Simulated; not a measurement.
# What other settings do to the phonons of (AlAs)2(GaP)1 [001] superlattice, started as zinc blende, part 2 of 2

Aim: a phonon run on (AlAs)2(GaP)1 [001] superlattice, started as zinc blende at the usual settings, then tests of other inputs against it.

DFT PBE, scalar-relativistic, plane waves, PAW.

So far: The structure; Zone-centre response.

The structure was built from a prototype and need not be the compound's stable phase.

## 2. Zone-centre response (continued)

Without the LO-TO term. Patterns of degenerate modes are one choice out of their space. The modes at Γ (shares of kinetic energy by element, %):

| mode | frequency (cm⁻¹) | symmetry | Al % | As % | Ga % | P % |
| --- | --- | --- | --- | --- | --- | --- |
| 1 | 0.0 | acoustic | 18 | 49 | 23 | 10 |
| 2 | 0.0 | acoustic | 18 | 49 | 23 | 10 |
| 3 | 0.0 | acoustic | 18 | 49 | 23 | 10 |
| 4 | 83.1 | B1 | 14 | 58 | 28 | 0 |
| 5 | 91.0 | B2 | 25 | 65 | 7 | 3 |
| 6 | 94.2 | B2 | 10 | 32 | 48 | 10 |
| 7 | 116.9 | B1 | 46 | 13 | 2 | 38 |
| 8 | 170.7 | A1 | 4 | 69 | 26 | 0 |
| 9 | 212.5 | A1 | 12 | 49 | 21 | 18 |
| 10 | 241.7 | B1 | 0 | 53 | 47 | 0 |
| 11 | 298.4 | A1 | 17 | 14 | 30 | 40 |
| 12 | 308.5 | B2 | 18 | 11 | 17 | 54 |
| 13 | 332.9 | B2 | 62 | 22 | 2 | 14 |
| 14 | 333.3 | B1 | 72 | 27 | 0 | 1 |
| 15 | 351.6 | B2 | 66 | 22 | 3 | 9 |
| 16 | 366.7 | A1 | 80 | 17 | 0 | 3 |
| 17 | 403.2 | B1 | 49 | 0 | 0 | 50 |
| 18 | 406.4 | A1 | 69 | 2 | 1 | 28 |

Displacements in mode 4 (83.1 cm⁻¹), the largest set to 1:
```
Al1  0.25 -0.25  0.00
Al2  0.97 -0.97  0.00
As3  1.00 -1.00  0.00
As4 -0.69  0.69  0.00
Ga5 -0.87  0.87  0.00
P6   0.13 -0.13  0.00
```

Displacements in mode 18 (406.4 cm⁻¹), the largest set to 1:
```
Al1  0.00  0.00  1.00
Al2  0.00  0.00 -0.59
As3  0.00  0.00 -0.04
As4  0.00  0.00  0.12
Ga5  0.00  0.00  0.06
P6   0.00  0.00 -0.69
```

Before it was imposed, the acoustic sum rule was missed by 1.4e-4 eV/Å² and the charge sum rule by 0.0094 e. Small misses are needed for a sound result but don't prove that mesh and cutoff are converged. The lowest optical mode is real, 83.1 cm⁻¹.

The log warns of the k mesh: “the force constants stand on the 8×8×8 k-mesh, whose period is 9.53 times the interband length at k = (0.0000, 0.0000, 0.0000), direct gap 1.418 eV, under 14: take them and everything formed from them as unconverged”.

## 3. Test: Raman by displacements

The change under test: Raman by displacements. Against the base run the input also has a cap on SCF iterations.

Input file input.yaml:

```yaml
crystal:
  lattice:
    - [2.8288918193, 2.8288918193, 0.0]
    - [-2.8280233822, 2.8280233822, 0.0]
    - [2.8284576007, 0.0004342185, 8.4837094922]
  atoms:
    - { symbol: Al, position: [0.0039751517, -0.0039751517, -0.0079503033] }
    - { symbol: Al, position: [0.333494936, 0.666505064, 0.333010128] }
    - { symbol: As, position: [0.4187479385, 0.0812520615, 0.162504123] }
    - { symbol: As, position: [0.7484708738, 0.7515291262, 0.5030582525] }
    - { symbol: Ga, position: [0.6626140482, 0.3373859518, 0.6747719035] }
    - { symbol: P, position: [0.0826970518, 0.4173029482, 0.8346058965] }
kpoints:
  mp_grid: { grid: [8, 8, 8] }
hamiltonian:
  xc: pbe
scf:
  occupations: { method: fixed }
  max_iter: 70
output:
  eigenvalues: true
phonons:
  method: fd
  dielectric: true
  rigid_motions: translations
  supercell: [1, 1, 1]
  raman: true
```

Command:

```bash
> dft run input.yaml --threads 8 --pin off --max-ram 14336MiB --backend cpu --events-out ev --progress --plain --runs-dir out
```

Numbers of over 12 decimals in the logs are rounded to 6 here.

Output:

```text
Error: invalid value for `phonons.raman`: set with method: fd — Raman tensors are formed of the response to a field inside a basis, which finite displacements do not solve; remove raman or use method: dfpt
```

It took 0.02 s on 8 threads of Arm Neoverse V1, shared host; peak memory 0.027 GiB.

The input was rejected at the start.

The program's message: “Error: invalid value for `phonons.raman`: set with method: fd — Raman tensors are formed of the response to a field inside a basis, which finite displacements do not solve; remove raman or use method: …”

The fault put into the input: Raman tensors asked of finite displacements.

## 4. Results

```
highest optical mode at the zone centre (no LO-TO term), base : 406 cm⁻¹
lowest optical zone-centre mode, base                         : 83.1 cm⁻¹
```

In words: With Raman by displacements the run was refused at the start: Raman tensors asked of finite displacements. With the field response the log warns that the k mesh is coarse for the force constants too, so the frequencies may not be converged. The starting cell was built on a prototype and not taken from a measurement, so the phase need not exist. These are harmonic frequencies at zero temperature: anharmonic shifts, linewidths and thermal expansion are left out.

[Logs are printed without paths, hosts, clocks, repeated set-up lines and the standing remarks that a program may print on its own settings, such as how far it seeks lower states.]

[Hosts, paths, dates, database ids (printed as entryN), source tags and the programs' standing remarks are cut or masked in the printed files.]
